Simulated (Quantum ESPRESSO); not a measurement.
# Te on Mg(0001), fcc start, 2x2 cell: photoemission fingerprints, part 2 of 6

Aim: how the adsorbate changes the work function, the valence spectrum and the core levels in Te on Mg(0001), fcc start, 2x2 cell.

Quantum ESPRESSO 7.5; DFT, PBE, plane waves, ultrasoft GBRV pseudopotentials, scalar-relativistic.

So far, work function, upper face (eV): step 2 (the clean face: planar potential) 3.76.

## 4. Relaxation

System of this step: Mg16Te. The cell holds 17 atoms: 1 Te and 16 Mg. Cell: a = 6.380 Å, b = 6.380 Å, c = 24.535 Å, α = 90.0°, β = 90.0°, γ = 60.0°. It derives from Mg. How the cell was made: adsorbate; added: Te; site: fcc; coverage 0.25 monolayer; cell: 2x2; on one face. Regions: ad, 1 atom (1 Te); L1, 4 atoms (4 Mg); L2, 4 atoms (4 Mg); L3, 4 atoms (4 Mg); rest, 4 atoms (4 Mg). Vacuum lies along c.

Levels and vacuum steps follow bond lengths, so the atoms are relaxed first. 8 atoms are held to stand for the bulk. A dipole correction cancels the field between unlike faces.

Contents of relax.in:

```
&control
  calculation = 'relax'
  prefix = 'pes'
  outdir = './tmp'
  pseudo_dir = './pp'
  tprnfor = .true.
  nstep = 45
  forc_conv_thr = 0.00117
  tefield = .true.
  dipfield = .true.
/
&system
  ibrav = 0
  nat = 17
  ntyp = 2
  ecutwfc = 40.0
  ecutrho = 200.0
  occupations = 'smearing'
  nbnd = 97
  smearing = 'fd'
  degauss = 0.00367
  edir = 3
  emaxpos = 0.98
  eopreg = 0.04
  eamp = 0.0
/
&electrons
  conv_thr = 1e-07
  mixing_beta = 0.3
  electron_maxstep = 120
  mixing_mode = 'local-TF'
/
&ions
/
ATOMIC_SPECIES
Te 127.6000 te_pbe_v1.uspp.F.UPF
Mg 24.3050 mg_pbe_v1.4.uspp.F.UPF
CELL_PARAMETERS angstrom
 6.380000000 0.000000000 0.000000000
 3.190000000 5.525242076 0.000000000
 0.000000000 0.000000000 24.535000000
ATOMIC_POSITIONS crystal
Te 0.167246008 0.166666667 0.694314245
Mg 0.000000000 0.000000000 0.622987569
Mg 0.500000000 0.000000000 0.622987569
Mg 0.000000000 0.500000000 0.622987569
Mg 0.500000000 0.500000000 0.622987569
Mg 0.833333333 0.333333333 0.517220298
Mg 0.333333333 0.333333333 0.517220298
Mg 0.833333333 0.833333333 0.517220298
Mg 0.333333333 0.833333333 0.517220298
Mg 0.000000000 0.000000000 0.411453026 0 0 0
Mg 0.500000000 0.000000000 0.411453026 0 0 0
Mg 0.000000000 0.500000000 0.411453026 0 0 0
Mg 0.500000000 0.500000000 0.411453026 0 0 0
Mg 0.833333333 0.333333333 0.305685755 0 0 0
Mg 0.333333333 0.333333333 0.305685755 0 0 0
Mg 0.833333333 0.833333333 0.305685755 0 0 0
Mg 0.333333333 0.833333333 0.305685755 0 0 0
K_POINTS automatic
6 6 1 0 0 0
```

Command:

```console
OMP_NUM_THREADS=1 mpirun -n 8 pw.x -nk 4 -in relax.in > relax.out
```

What it wrote:

```text
[banner, memory and clock lines left out]
Program PWSCF v.7.5 starts

          URL

     Presently no symmetry can be used with electric field

     bravais-lattice index     =            0
     lattice parameter (alat)  =      12.0565  a.u.
     unit-cell volume          =    5836.5291 (a.u.)^3
     number of atoms/cell      =           17
     number of atomic types    =            2
     number of electrons       =       166.00
     number of Kohn-Sham states=           97
     kinetic-energy cutoff     =      40.0000  Ry
     charge density cutoff     =     200.0000  Ry
     scf convergence threshold =      1.0E-07
     mixing beta               =       0.3000
     number of iterations used =            8  local-TF  mixing
     energy convergence thresh.=      1.0E-04
     force convergence thresh. =      1.2E-03
     Exchange-correlation=  SLA  PW   PBX  PBC
                           (   1   4   3   4   0   0   0)
     nstep                     =           45

     celldm(1)=  12.056453  celldm(2)=   0.000000  celldm(3)=   0.000000
     celldm(4)=   0.000000  celldm(5)=   0.000000  celldm(6)=   0.000000

     crystal axes: (cart. coord. in units of alat)
               a(1) = (   1.000000   0.000000   0.000000 )
               a(2) = (   0.500000   0.866025   0.000000 )
               a(3) = (   0.000000   0.000000   3.845611 )

     reciprocal axes: (cart. coord. in units 2 pi/alat)
               b(1) = (  1.000000 -0.577350  0.000000 )
               b(2) = (  0.000000  1.154701  0.000000 )
               b(3) = (  0.000000  0.000000  0.260037 )

     PseudoPot. # 1 for Te read from file:
     ./pp/te_pbe_v1.uspp.F.UPF
     Pseudo is Ultrasoft + core correction, Zval =  6.0
     Generated by new atomic code, or converted to UPF format
     Using radial grid of  891 points,  5 beta functions with:
                l(1) =   0
                l(2) =   0
                l(3) =   1
[...]
Q(r) pseudized with  6 coefficients,  rinner =    1.800   1.800   1.800
                                                       1.800   1.800

     PseudoPot. # 2 for Mg read from file:
     ./pp/mg_pbe_v1.4.uspp.F.UPF
     Pseudo is Ultrasoft, Zval = 10.0
     Generated by new atomic code, or converted to UPF format
     Using radial grid of  821 points,  7 beta functions with:
[...]
l(6) =   2
                l(7) =   2
     Q(r) pseudized with  8 coefficients,  rinner =    1.200   1.200   1.200
                                                       1.200   1.200

     atomic species   valence    mass     pseudopotential
     Te                6.00   127.60000     Te( 1.00)
     Mg               10.00    24.30500     Mg( 1.00)

     No symmetry found

[...]
1.9800   2.3813   2.5759   2.6886   2.9220   3.0584   3.200
[... cut ...]
 7 type  2   force =    -0.00046548   -0.00027640    0.00027444
[...]
atom   16 type  2   force =     0.00000156    0.00000000   -0.00243117
     atom   17 type  2   force =    -0.00000272    0.00050216   -0.00140428

     Total force =     0.005743     Total SCF correction =     0.000078
     Energy error            =      1.4E-04 Ry
     Gradient error          =      2.4E-03 Ry/Bohr

     number of scf cycles    =   9
     number of bfgs steps    =   8

     energy             old  =   -2031.5982275276 Ry
     energy             new  =   -2031.5983715108 Ry

     CASE: energy            _new < energy            _old

     new trust radius        =       0.0111918414 bohr
     new conv_thr            =       0.0000000014 Ry

ATOMIC_POSITIONS (crystal)
[...]
Mg               0.8333733189        0.8333331976        0.5157692101
Mg               0.3331960490        0.8335876037        0.5159485479
[...]
Mg               0.8333333330        0.8333333330        0.3056857550    0   0   0
Mg               0.3333333330        0.8333333330        0.3056857550    0   0   0

     XML data file
     NEW-OLD atomic charge density approx. for the potential

[...]
per-process dynamical memory:   258.8 Mb

     Self-consistent Calculation

[...]
Threshold (ethr) on eigenvalues was too large:
     Diagonalizing with lowered threshold

[...]
total energy              =   -2031.59843351 Ry
     estimated scf accuracy    <          1.5E-09 Ry

     iteration # 12     ecut=    40.00 Ry     beta= 0.30
     Davidson diagonalization with overlap
     ethr =  8.82E-13,  avg # of iterations =  3.5

     negative rho (up, down):  1.368E-04 0.000E+00

     Adding external electric field

     Computed dipole along edir(3) :
        Dipole               -0.3337 Ry au,         -0.8481 Debye
        Dipole field         -0.0007 Ry au,

        Potential amp.        0.0640 Ry
        Total length         44.5099 bohr

     total energy              =   -2031.59843352 Ry
     estimated scf accuracy    <          1.6E-09 Ry

     iteration # 13     ecut=    40.00 Ry     beta= 0.30
     Davidson diagonalization with overlap
     ethr =  8.82E-13,  avg # of iterations =  2.5

     negative rho (up, down):  1.347E-04 0.000E+00

     Adding external electric field

     Computed dipole along edir(3) :
        Dipole               -0.3337 Ry au,         -0.8482 Debye
        Dipole field         -0.0007 Ry au,

        Potential amp.        0.0640 Ry
        Total length         44.5099 bohr

     End of self-consistent calculation

[...]
k = 0.1667 0.0962 0.0000 ( 24913 PWs)   bands (ev):

[...]
k = 0.1667 0.2887 0.0000 ( 24928 PWs)   bands (ev):

[...]
k = 0.1667-0.6736 0.0000 ( 24945 PWs)   bands (ev):

[...]
3.6665

          k = 0.1667-0.4811 0.0000 ( 24945 PWs)   bands (ev):

[...]
-42.4838 -42.4801 -42.4797 -42.4074 -42.4055 -42.4027 -42.3978 -42.3974
   -42.3967 -42.3960 -42.3933 -42.3898 -42.3874 -42.3857 -42.3823 -42.3691
   -42
[key lines of the parts left out:]
the Fermi energy is     0.3756 ev
convergence has been achieved in   9 iterations
```

It took 40 min on 8 MPI ranks of Arm Neoverse V2, shared host.

The run was cut off at the time limit before the relaxation met all its tests.

[end of part 2 of 6]

[Logs are printed without paths, hosts, clocks, repeated set-up lines and the standing remarks that a program may print on its own settings, such as how far it seeks lower states.]

[Hosts, paths, dates, database ids (printed as entryN), source tags and the programs' standing remarks are cut or masked in the printed files.]

[Maps of the electrostatic potential energy from the unnamed code leave out the sawtooth potential of an applied field or a dipole correction, so their vacuum need not be flat; work functions include it.]
